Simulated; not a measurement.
# Phonon-limited resistivity of Pt-Pd-Pt stack of (100) layers

The plan: relax Pt-Pd-Pt stack of (100) layers, check its phonons, and, if the lattice is stable, compute its Eliashberg function and ρ(T).

Method: DFT PBE, scalar-relativistic, plane waves, PAW; PAW set soft_1.

### 1. The structure

The cell holds 3 atoms: 2 Pt and 1 Pd. Cell: a = 2.751 Å, b = 2.751 Å, c = 14.890 Å, α = 90.0°, β = 90.0°, γ = 90.0°. Vacuum lies along c.

### 2. Relaxing cell and atoms

Lattice constant and positions set the bands and the force constants, so the cell is relaxed first.

Contents of input.yaml:

```yaml
crystal:
  lattice:
    - [2.75065, 0.0, 0.0]
    - [0.0, 2.75065, 0.0]
    - [0.0, 0.0, 14.89]
  atoms:
    - { symbol: Pt, position: [0.0, 0.0, 0.36937542] }
    - { symbol: Pd, position: [0.5, 0.5, 0.5] }
    - { symbol: Pt, position: [0.0, 0.0, 0.63062458] }
  periodic: [true, true, false]
kpoints:
  mp_grid: { grid: [10, 10, 1] }
hamiltonian:
  xc: pbe
  pseudopotentials: { kind: paw, paw: { folder: soft_1 } }
scf:
  occupations: { method: gaussian, width: 0.1 }
output:
  forces: true
  stress: true
  eigenvalues: true
relax:
  adjacent_minimum: "off"
  f_tol: 0.005
  max_steps: 80
  cell: { stress_2d_tol: 0.02 }
```

Launch:

```sh
dft run input.yaml --threads 4 --pin off --max-ram 12288MiB --backend cpu --events-out ev --progress --plain --runs-dir out
```

Numbers of over 12 decimals in the logs are rounded to 6 here.

What it wrote:

```text
Warning: crystal.periodic: the lattice vector that does not repeat stood 0.000° off the slab's normal, 14.890 Å along it as the deck builds it. The run solves the slab on a vector along the normal, 31.580 Å long, with every atom where it was (on the deck's vector they left 11.00 Å outside them, and the widest stretch free of ions among them is 1.94 Å). A fractional position that the run reports is one of the run's ce [...]
crystal.periodic: the lattice vector that does not repeat stood 0.000° off the slab's normal, 14.890 Å along it as the deck builds it. The run solves the slab on a vector along the normal, 31.580 Å long, with every atom where it was (on the deck's vector they left 11.00 Å outside them, and the widest stretch free of ions among them is 1.94 Å). A fractional position that the run reports is one of the run's cell, which [...]
Engine: dft, aarch64-unknown-linux-gnu
Pseudopotentials: kind: paw
Pseudopotential: Pt, paw, valence charge 18, recommended cutoff 420 eV (normal), soft_1/Pt.paw
Pseudopotential: Pd, paw, valence charge 18, recommended cutoff 420 eV (normal), soft_1/Pd.paw
Functional definition: PBE
  parameter kappa = 0.804
  parameter beta = 0.066725
  exchange = pbe_x(kappa = kappa, mu = beta*pi^2/3)
  correlation = pbe_c(beta = beta)
Crystal: 3 atoms, lattice volume = 238.937 Å³
Basis set: ecut = 420 eV, 4773 PW (Γ), exchange–correlation on 40×40×432 points (8 copies of the dense FFT grid, shifted against one another)
Bands: 33, of which v1, the nominal top of the filled ones, is band 27 counted from 1 (26 counted from 0)
Symmetry: 16 space group operations
Space group: P4/mmm (ITA 123), of the structure as read, at distance tolerance 6.2e-5 Å
k-points: 21 of 100
Non-local potential: Pt, projectors of the file, l = 0: 3, l = 1: 2, l = 2: 2, l = 3: 1
Non-local potential: Pd, projectors of the file, l = 0: 2, l = 1: 2, l = 2: 2, l = 3: 1
PAW form: soft (Blöchl's): semilocal exchange-correlation on the pseudo side does not see the compensation charge
PAW one-centre angular grid: Pt, 590 points (default); XC on 64 Gauss nodes
PAW one-centre angular grid: Pd, 590 points (default); XC on 64 Gauss nodes
Initial density: superposition of atomic densities (neutral atoms: chi_scale 0, normalization atom)
Initial wavefunctions: pseudopotential atomic-orbital guess
Functional: x = pbe(κ = 0.804, μ = 0.219515), c = pbe(β = 0.066725)
SCF iter   1: F=—  HF=-32024.585250 eV  |F-HF|=—  |Δ(HF+E_count)|=         —  Δρ=9.43e-2  dr2=4.65e1  ethr=3.10e-3  ⟨swp⟩=15.3  Hψ=5243  notcnv=0
preconditioner: auto → LDOS  [metal: Δε(μ)=0.031 eV  Ē_g=6.847 eV  σ=0.100 eV  W_gap=0.17  n_scr=20 (ndim 8)  ℏωp=13.2 eV  f_vac=0.753  D(μ)=5.09/eV (n_scr^D=18)  β→1.0]
SCF iter   2: F=—  HF=-32023.428330 eV  |F-HF|=—  |Δ(HF+E_count)|=    1.16e0  Δρ=6.21e-2  dr2=9.77e0  ethr=3.10e-3  ⟨swp⟩=4.6  Hψ=2296  notcnv=0  defer=15
SCF iter   3: F=—  HF=-32021.038497 eV  |F-HF|=—  |Δ(HF+E_count)|=    2.39e0  Δρ=3.04e-2  dr2=4.01e0  ethr=3.10e-3  ⟨swp⟩=3.5  Hψ=1914  notcnv=0  defer=19
SCF iter   4: F=—  HF=-32020.860534 eV  |F-HF|=—  |Δ(HF+E_count)|=   1.78e-1  Δρ=1.35e-2  dr2=2.30e0  ethr=3.10e-3  ⟨swp⟩=3.0  Hψ=1448  notcnv=0  defer=18
SCF iter   5: F=—  HF=-32020.701774 eV  |F-HF|=—  |Δ(HF+E_count)|=   1.59e-1  Δρ=5.77e-3  dr2=1.41e-1  ethr=3.10e-3  ⟨swp⟩=2.9  Hψ=1056  notcnv=0  defer=18
SCF iter   6: F=—  HF=-32020.709484 eV  |F-HF|=—  |Δ(HF+E_count)|=   7.71e-3  Δρ=1.88e-3  dr2=1.10e-2  ethr=2.62e-4  ⟨swp⟩=2.9  Hψ=1426  notcnv=0  defer=18
SCF iter   7: F=—  HF=-32020.708583 eV  |F-HF|=—  |Δ(HF+E_count)|=   9.01e-4  Δρ=3.16e-4  dr2=3.88e-4  ethr=2.04e-5  ⟨swp⟩=3.3  Hψ=1432  notcnv=0  defer=18
SCF iter   8: F=—  HF=-32020.708829 eV  |F-HF|=—  |Δ(HF+E_count)|=   2.46e-4  Δρ=9.81e-5  dr2=3.20e-5  ethr=7.18e-7  ⟨swp⟩=3.2  Hψ=1486  notcnv=0  defer=18
SCF iter   9: F=—  HF=-32020.708867 eV  |F-HF|=—  |Δ(HF+E_count)|=   3.81e-5  Δρ=3.23e-5  dr2=4.32e-6  ethr=5.93e-8  ⟨swp⟩=3.6  Hψ=1536  notcnv=0  defer=18
SCF iter  10: F=—  HF=-32020.708867 eV  |F-HF|=—  |Δ(HF+E_count)|=   1.64e-7  Δρ=9.62e-6  dr2=4.68e-7  ethr=8.01e-9  ⟨swp⟩=2.7  Hψ=1330  notcnv=0  defer=18
iter 11 did not close the SCF: its close was put off until two iterations running show no level that it waits for move by more than its bar (scf_convergence_deferred on its scf_iter line)
SCF iter  11: F=-32020.708867 eV  HF=-32020.708867 eV  |F-HF|=2.56e-8  |Δ(HF+E_count)|=   2.51e-8  Δρ=2.30e-6  dr2=1.15e-8  ethr=1.85e-10  ⟨swp⟩=21.0  Hψ=4915  notcnv=0
iter 12 did not close the SCF: its close was put off until two iterations running show no level that it waits for move by more than its bar (scf_convergence_deferred on its scf_iter line)
SCF iter  12: F=-32020.708867 eV  HF=-32020.708867 eV  |F-HF|=5.32e-9  |Δ(HF+E_count)|=   2.11e-8  Δρ=6.07e-7  dr2=2.21e-9  ethr=2.12e-11  ⟨swp⟩=4.7  Hψ=2742  notcnv=0
SCF iter  13: F=-32020.708867 eV  HF=-32020.708867 eV  |F-HF|=1.96e-9  |Δ(HF+E_count)|=   5.10e-9  Δρ=2.48e-7  dr2=9.35e-11  ethr=4.10e-12  ⟨swp⟩=4.8  Hψ=2590  notcnv=0
SCF 1 converged in 13 iterations: F = -32020.708867 eV  dr2 = 9.35e-11
  greatest PAW one-centre occupation: 1.000 electrons in one spin orbital (limit 2), on the Pt atom at site 2 (counted from 0), in its partial waves of l = 0
relax step   1: F+E_penalty+E_count = -32020.70886709 eV  Δ(F+E_penalty+E_count) = +0.000e0 eV  max|allowed force component| = 2.286e-1 eV/Å  Δτ_max = 0.0000 Å  P = -3.985 N/m  Ω = 238.937 Å³  fix = [c, alpha, beta]  reactions: c -0.000 N/m  (13 SCF iters, dr2 threshold 1.00e-7 eV, accepted)
Crystal: 3 atoms, lattice volume = 225.942 Å³
Basis set: ecut = 420 eV, 4421 PW (Γ), exchange–correlation on 40×40×432 points (8 copies of the dense FFT grid, shifted against one another)
Initial density: handed on by an earlier stage of this run
Initial wavefunctions: those handed on with the density
iter 1 solved again at ethr=1.80e-4 eV; its pass at ethr=3.10e-3 eV (dr2=9.72e-2 eV) is discarded
SCF iter   1: F=—  HF=-32020.816513 eV  |F-HF|=—  |Δ(HF+E_count)|=         —  Δρ=6.29e-3  dr2=9.38e-2  ethr=1.80e-4  ⟨swp⟩=3.0  Hψ=5359  notcnv=0
preconditioner: auto → LDOS  [metal: Δε(μ)=0.071 eV  Ē_g=7.286 eV  σ=0.100 eV  W_gap=0.36  n_scr=20 (ndim 8)  ℏωp=13.5 eV  f_vac=0.746  D(μ)=6.59/eV (n_scr^D=22)  β→1.0]
SCF iter   2: F=—  HF=-32020.811625 eV  |F-HF|=—  |Δ(HF+E_count)|=   4.89e-3  Δρ=3.56e-3  dr2=4.39e-2  ethr=1.74e-4  ⟨swp⟩=3.1  Hψ=1644  notcnv=0
SCF iter   3: F=—  HF=-32020.802838 eV  |F-HF|=—  |Δ(HF+E_count)|=   8.79e-3  Δρ=1.92e-3  dr2=1.03e-2  ethr=8.13e-5  ⟨swp⟩=3.0  Hψ=1500  notcnv=0  defer=2
[...]
SCF iter   8: F=-32020.801979 eV  HF=-32020.801979 eV  |F-HF|=1.64e-7  |Δ(HF+E_count)|=   6.97e-7  Δρ=1.00e-5  dr2=2.32e-7  ethr=5.56e-10  ⟨swp⟩=10.7  Hψ=4488  notcnv=0
SCF 3 converged in 8 iterations: F = -32020.801979 eV  dr2 = 2.32e-7
relax step   3: F+E_penalty+E_count = -32020.80197926 eV  Δ(F+E_penalty+E_count) = -4.741e-4 eV  max|allowed force component| = 1.116e-1 eV/Å  Δτ_max = 0.0447 Å  P = -0.865 N/m  Ω = 224.589 Å³  energy of the carried Pulay correction = +1.354e-3 eV  fix = [c, alpha, beta]  reactions: c -0.000 N/m  (8 SCF iters, dr2 threshold 3.00e-7 eV, accepted)
[...]
relax step   4: F+E_penalty+E_count = -32020.80425374 eV  Δ(F+E_penalty+E_count) = -2.274e-3 eV  max|allowed force component| = 5.291e-3 eV/Å  Δτ_max = 0.0168 Å  P = +0.235 N/m  Ω = 223.955 Å³  energy of the carried Pulay correction = +1.416e-3 eV  fix = [c, alpha, beta]  reactions: c +0.000 N/m  (9 SCF iters, dr2 threshold 3.00e-7 eV, accepted)
[...]
relax step   5: F+E_penalty+E_count = -32020.80428047 eV  Δ(F+E_penalty+E_count) = -2.674e-5 eV  max|allowed force component| = 1.433e-3 eV/Å  Δτ_max = 0.0026 Å  P = -0.046 N/m  Ω = 224.453 Å³  energy of the carried Pulay correction = +1.367e-3 eV  fix = [c, alpha, beta]  reactions: c -0.000 N/m  (7 SCF iters, dr2 threshold 7.18e-8 eV, accepted)
[...]
relax step   6: F+E_penalty+E_count = -32020.80429690 eV  Δ(F+E_penalty+E_count) = -1.643e-5 eV  max|allowed force component| = 1.022e-4 eV/Å  Δτ_max = 0.0009 Å  P = -0.002 N/m  Ω = 224.348 Å³  energy of the carried Pulay correction = +1.377e-3 eV  fix = [c, alpha, beta]  reactions: c -0.000 N/m  (7 SCF iters, dr2 threshold 2.71e-9 eV, accepted)
[...]
relax step   7: F+E_penalty+E_count = -32020.80261006 eV  Δ(F+E_penalty+E_count) = +1.687e-3 eV  max|allowed force component| = 4.978e-4 eV/Å  Δτ_max = 0.0000 Å  P = +0.022 N/m  Ω = 224.348 Å³  fix = [c, alpha, beta]  reactions: c +0.000 N/m  stress off target by 2.21e-2 N/m on what of the cell is left free  SCF on the basis re-selected at this cell (its energy is not comparable with the rows above)  (9 SCF iters)
[...]
relax step   8: F+E_penalty+E_count = -32020.80260671 eV  Δ(F+E_penalty+E_count) = +3.354e-6 eV  max|allowed force component| = 6.156e-5 eV/Å  Δτ_max = 0.0001 Å  P = -0.000 N/m  Ω = 224.386 Å³  energy of the carried Pulay correction = -4.087e-6 eV  fix = [c, alpha, beta]  reactions: c -0.000 N/m  (7 SCF iters, dr2 threshold 6.35e-10 eV, accepted)
iter 1 solved again at ethr=1.02e-6 eV; its pass at ethr=3.10e-3 eV (dr2=5.53e-4 eV) is discarded
SCF iter   1: F=—  HF=-32020.802532 eV  |F-HF|=—  |Δ(HF+E_count)|=         —  Δρ=2.66e-6  dr2=1.71e-8  ethr=1.02e-6  ⟨swp⟩=5.5  Hψ=8423  notcnv=0
eigensolver tolerance schedule: the retry pair's looser diagonalisation over-reported the residual by 32380.56 of it (diagonalisation noise at an unbounded share of the residual, at the tolerance the schedule requests for it); recorded, not acted on — ethr = c·dr2/N_el stays at c = 1.0e-1
SCF iter   2: F=—  HF=-32020.802609 eV  |F-HF|=—  |Δ(HF+E_count)|=   7.67e-5  Δρ=4.65e-6  dr2=6.06e-8  ethr=3.16e-11  ⟨swp⟩=7.4  Hψ=3356  notcnv=0
SCF iter   3: F=—  HF=-32020.802609 eV  |F-HF|=—  |Δ(HF+E_count)|=   2.67e-9  Δρ=1.68e-6  dr2=3.68e-9  ethr=3.16e-11  ⟨swp⟩=3.1  Hψ=1451  notcnv=0
SCF iter   4: F=—  HF=-32020.802609 eV  |F-HF|=—  |Δ(HF+E_count)|=   3.04e-9  Δρ=9.65e-7  dr2=2.25e-9  ethr=6.81e-12  ⟨swp⟩=2.2  Hψ=1088  notcnv=0
SCF iter   5: F=—  HF=-32020.802609 eV  |F-HF|=—  |Δ(HF+E_count)|=   1.25e-9  Δρ=7.17e-7  dr2=1.25e-9  ethr=4.16e-12  ⟨swp⟩=1.6  Hψ=881  notcnv=0
SCF iter   6: F=—  HF=-32020.802609 eV  |F-HF|=—  |Δ(HF+E_count)|=  5.82e-11  Δρ=4.96e-7  dr2=5.86e-10  ethr=2.32e-12  ⟨swp⟩=2.1  Hψ=1059  notcnv=0
SCF iter   7: F=—  HF=-32020.802609 eV  |F-HF|=—  |Δ(HF+E_count)|=  4.00e-11  Δρ=4.80e-7  dr2=5.82e-10  ethr=1.09e-12  ⟨swp⟩=1.8  Hψ=883  notcnv=0
SCF iter   8: F=—  HF=-32020.802609 eV  |F-HF|=—  |Δ(HF+E_count)|=  1.09e-11  Δρ=4.11e-7  dr2=4.51e-10  ethr=1.08e-12  ⟨swp⟩=1.4  Hψ=768  notcnv=0
SCF iter   9: F=—  HF=-32020.802609 eV  |F-HF|=—  |Δ(HF+E_count)|=  2.18e-11  Δρ=2.41e-7  dr2=1.59e-10  ethr=1.00e-12  ⟨swp⟩=1.6  Hψ=836  notcnv=0
SCF iter  10: F=—  HF=-32020.802609 eV  |F-HF|=—  |Δ(HF+E_count)|=  8.73e-11  Δρ=4.12e-8  dr2=5.10e-12  ethr=1.00e-12  ⟨swp⟩=12.8  Hψ=5710  notcnv=0
SCF iter  11: F=-32020.802609 eV  HF=-32020.802609 eV  |F-HF|=9.09e-11  |Δ(HF+E_count)|=  1.46e-11  Δρ=1.55e-8  dr2=8.23e-13  ethr=1.00e-12  ⟨swp⟩=8.2  Hψ=3523  notcnv=0
SCF 9 converged in 11 iterations: F = -32020.802609 eV  dr2 = 8.23e-13
relax step   9: F+E_penalty+E_count = -32020.80260891 eV  Δ(F+E_penalty+E_count) = -2.203e-6 eV  max|allowed force component| = 6.276e-5 eV/Å  Δτ_max = 0.0000 Å  P = -0.001 N/m  Ω = 224.386 Å³  fix = [c, alpha, beta]  reactions: c -0.000 N/m  stress off target by 5.34e-4 N/m on what of the cell is left free  SCF on the basis re-selected at this cell (its energy is not comparable with the rows above)  (11 SCF iters)
basis re-selected at this cell: Δ(F+E_penalty+E_count) = -2.203e-6 eV, ΔP = -0.000 N/m vs the last step (what re-selecting the basis moved, of the pressure what is left beyond the Pulay correction that the steps carried, after the strain that the cell walked since its last selection, with what the two solves' SCF thresholds leave and, on support functions, any second-order correction that the steps lacked; it is no m [...]
SCF converged after 11 iterations
Free energy (F): -32020.802609 eV
Harris-Foulkes:  -32020.802609 eV  (|F-HF|=9.09e-11)
Internal energy: -32020.764970 eV  (E = F + TS)
E sigma→0 (E₀):  -32020.783789 eV
Entropy (-TS):   -0.037639 eV (-12.546 meV/atom)
Fermi energy:    -5.780593 eV
--- Per-component energies (eV) ---
  E_band       = -1880.159301
  E_kinetic    = 1640.652130
  E_local      = -223606.078640  (includes V_loc(G=0)·N_el)
  E_nonlocal   = 779.348137
  E_hartree    = 110541.748210
  E_xc         = -600.932478
  E_vxc        = -714.726029  (∫ρ·V_xc dr)
  E_paw        = -22779.065984  (= ΣΔE_a)
  E_vpaw       = -1062.853866  (= ΣTr[D̂ρ^β])
  E_aug_tail   = 0.002434  (compensation charges beyond the density's cutoff)
  E_ewald      = 102003.561220
  E_smearing   = -0.037639  (= −TS)
  E_closure    = -0.000000  (closes the sum)
  Σ components = -32020.802609   (vs F -32020.802609, Δ=0.00e0)
--- Forces (eV/Å), atoms counted from 1 ---
  atom   1  Pt     0.00000000     0.00000000     0.00006276
  atom   2  Pd     0.00000000     0.00000000     0.00000000
  atom   3  Pt    -0.00000000     0.00000000    -0.00006276
  max |Σ_I F_I| component: 6.31e-30 eV/Å
--- 2D stress c σ (N/m, compression-positive) ---
       -0.000534      -0.000000      -0.000000
       -0.000000      -0.000534       0.000000
       -0.000000       0.000000      -0.000000
  P = ½ c Tr σ = -0.0005 N/m
--- Band table (eV; the first three rows and the last of 21) ---
  k-point 0: bands = [... 23 lower, -6.5531, -6.4956, -5.9637, -5.6047, -5.6047, -5.5325, -5.4076, -4.0938, ... 2 higher]
  k-point 1: bands = [... 23 lower, -6.8742, -6.3200, -6.2932, -5.8652, -5.6177, -5.4813, -5.2267, -3.1644, ... 2 higher]
  k-point 2: bands = [... 23 lower, -7.3090, -6.7301, -6.3456, -6.2906, -5.9291, -5.5497, -4.2539, -1.7021, ... 2 higher]
  k-point 20: bands = [... 23 lower, -5.8769, -5.3265, -4.0319, -4.0313, -0.9566, -0.9566, 1.7342, 1.7342, ... 2 higher]
--- Relaxed structure (7 steps of the walk, 7 accepted, 2 SCFs on fresh bases) ---
  F+E_penalty+E_count = -32020.80260891 eV   max|allowed force component| = 6.276e-5 eV/Å   (the final SCF, on the basis selected at the relaxed cell)
  cell:  # Å, volume = 224.3857 Å³
    - [2.665579, 0, 0]
    - [0, 2.665579, 0]
    - [0, 0, 31.5799999848]
  atoms:
    - { symbol: Pt, position: [0, 0, 0.170057] }
    - { symbol: Pd, position: [0.500000, 0.500000, 0.235750] }
    - { symbol: Pt, position: [0, 0, 0.301444] }
```

Elapsed: 32 s, on 4 threads of Arm Neoverse V1, shared host; peak memory 0.54 GiB; 2 min of CPU time.

The steps of the relaxation:

| step | energy less that of the first step (eV) | largest force component (eV/Å) | volume (Å³) |
| --- | --- | --- | --- |
| 1 | 0.0000 | 0.2286 | 238.94 |
| 2 | -0.0926 | 0.0900 | 225.94 |
| 3 | -0.0931 | 0.1116 | 224.59 |
| 4 | -0.0954 | 0.0053 | 223.95 |
| 5 | -0.0954 | 0.0014 | 224.45 |
| 6 | -0.0954 | 0.0001 | 224.35 |
| 7* | -0.0937 | 0.0005 | 224.35 |
| 8 | -0.0937 | 0.0001 | 224.39 |
| 9* | -0.0937 | 0.0001 | 224.39 |

Relaxation steps marked * repeat the geometry before them on a plane-wave basis chosen anew for their cell, so energy and pressure can jump there.

The run keeps the 16 symmetry operations that it works with, so distortions that break them were not tested.

```
cell as run  before  after  change
      a (Å)   2.751  2.666  -3.1 %
      b (Å)   2.751  2.666  -3.1 %
```

The atoms that moved most (Å, along periodic axes as changes of fractional coordinates times the final cell, across vacuum about the mean position):

| atom | dx | dy | dz | length |
| --- | --- | --- | --- | --- |
| Pt3 | 0.000 | 0.000 | 0.130 | 0.130 |
| Pt1 | 0.000 | 0.000 | -0.130 | 0.130 |

The relaxed structure:

```xyz
3
Lattice="2.6656 0.0000 0.0000 0.0000 2.6656 0.0000 0.0000 0.0000 31.5800" Properties=species:S:1:pos:R:3
Pt    0.0000    0.0000    5.3704
Pd    1.3328    1.3328    7.4450
Pt    0.0000    0.0000    9.5196
```

This step gave:

- metallic on mesh: yes
- gap on the k-mesh: 0 eV

The relaxation ends with a largest force component of 6.3e-5 eV/Å.

### 3. Relaxing tightly for phonons

No force is left; the cell is relaxed once more with another smearing and tight thresholds.

input.yaml, the sections that differ from step 2:

```yaml
crystal:
  lattice:
    - [2.6655786947, 0.0, 0.0]
    - [0.0, 2.6655786947, 0.0]
    - [0.0, 0.0, 31.5799999848]
  atoms:
    - { symbol: Pt, position: [0.0, 0.0, 0.170057337] }
    - { symbol: Pd, position: [0.5, 0.5, 0.2357504751] }
    - { symbol: Pt, position: [0.0, 0.0, 0.3014436132] }
  periodic: [true, true, false]
kpoints:
  mp_grid: { grid: [12, 12, 1] }
scf:
  occupations: { method: methfessel_paxton, width: 0.2 }
relax:
  adjacent_minimum: "off"
  f_tol: 0.001
  max_steps: 60
  cell: { stress_2d_tol: 0.002 }
# hamiltonian, output: as in step 2
```

What it wrote:

```text
[the first part of the log is left out]
  E_vxc        = -714.725902  (∫ρ·V_xc dr)
  E_paw        = -22779.057374  (= ΣΔE_a)
  E_vpaw       = -1062.798995  (= ΣTr[D̂ρ^β])
  E_aug_tail   = 0.002444  (compensation charges beyond the density's cutoff)
  E_ewald      = 101695.700832
  E_smearing   = -0.003680  (= −TS)
  E_closure    = 0.000000  (closes the sum)
  Σ components = -32020.768443   (vs F -32020.768443, Δ=0.00e0)
[...]
--- 2D stress c σ (N/m, compression-positive) ---
        0.000023       0.000000       0.000000
        0.000000       0.000023       0.000000
        0.000000       0.000000       0.000000
  P = ½ c Tr σ = 0.0000 N/m
--- Band table (eV; the first three rows and the last of 28) ---
[...]
--- Relaxed structure (5 steps of the walk, 5 accepted, 2 SCFs on fresh bases) ---
[...]
cell:  # Å, volume = 225.4225 Å³
    - [2.671730, 0, 0.0]
    - [0, 2.671730, 0.0]
    - [0.0, 0.0, 31.5799999848]
  atoms:
    - { symbol: Pt, position: [0, 0, 0.170421] }
    - { symbol: Pd, position: [0.5, 0.5, 0.2357504751] }
    - { symbol: Pt, position: [0, 0, 0.301080] }
```

Run time: 30 s. Hardware: 4 threads; peak memory 0.54 GiB.

The steps of the relaxation:

```csv
step,energy less that of the first step (eV),largest force component (eV/Å),volume (Å³)
1,0.0000,0.0275,224.39
2,-0.0006,0.0071,225.28
3,-0.0005,0.0084,225.53
4,-0.0006,0.0000,225.43
5,-0.0007,0.0001,225.43
6,-0.0007,0.0000,225.42
7,-0.0007,0.0000,225.42
```

The log counts 2 steps on a newly chosen plane-wave basis, not all of them marked here; energy and pressure can jump at such steps.

| cell as run | before | after | change |
| --- | --- | --- | --- |
| a (Å) | 2.666 | 2.672 | +0.2 % |
| b (Å) | 2.666 | 2.672 | +0.2 % |

The atoms that moved most (Å, along periodic axes as changes of fractional coordinates times the final cell, across vacuum about the mean position):

```
atom     dx     dy      dz  length
 Pt1  0.000  0.000   0.011   0.011
 Pt3  0.000  0.000  -0.011   0.011
```

Final coordinates:

```cif
data_structure
_symmetry_space_group_name_H-M 'P 1'
_symmetry_Int_Tables_number 1
_cell_length_a 2.6717
_cell_length_b 2.6717
_cell_length_c 31.5800
_cell_angle_alpha 90.000
_cell_angle_beta 90.000
_cell_angle_gamma 90.000
_cell_volume 225.42
loop_
_atom_site_label
_atom_site_type_symbol
_atom_site_fract_x
_atom_site_fract_y
_atom_site_fract_z
_atom_site_occupancy
Pt1 Pt 0.00000 0.00000 0.17042 1
Pd2 Pd 0.50000 0.50000 0.23575 1
Pt3 Pt 0.00000 0.00000 0.30108 1
```

[end of part 1 of 4]

[Logs are printed without paths, hosts, clocks, repeated set-up lines and the standing remarks that a program may print on its own settings, such as how far it seeks lower states.]

[Hosts, paths, dates, database ids (printed as entryN), source tags and the programs' standing remarks are cut or masked in the printed files.]
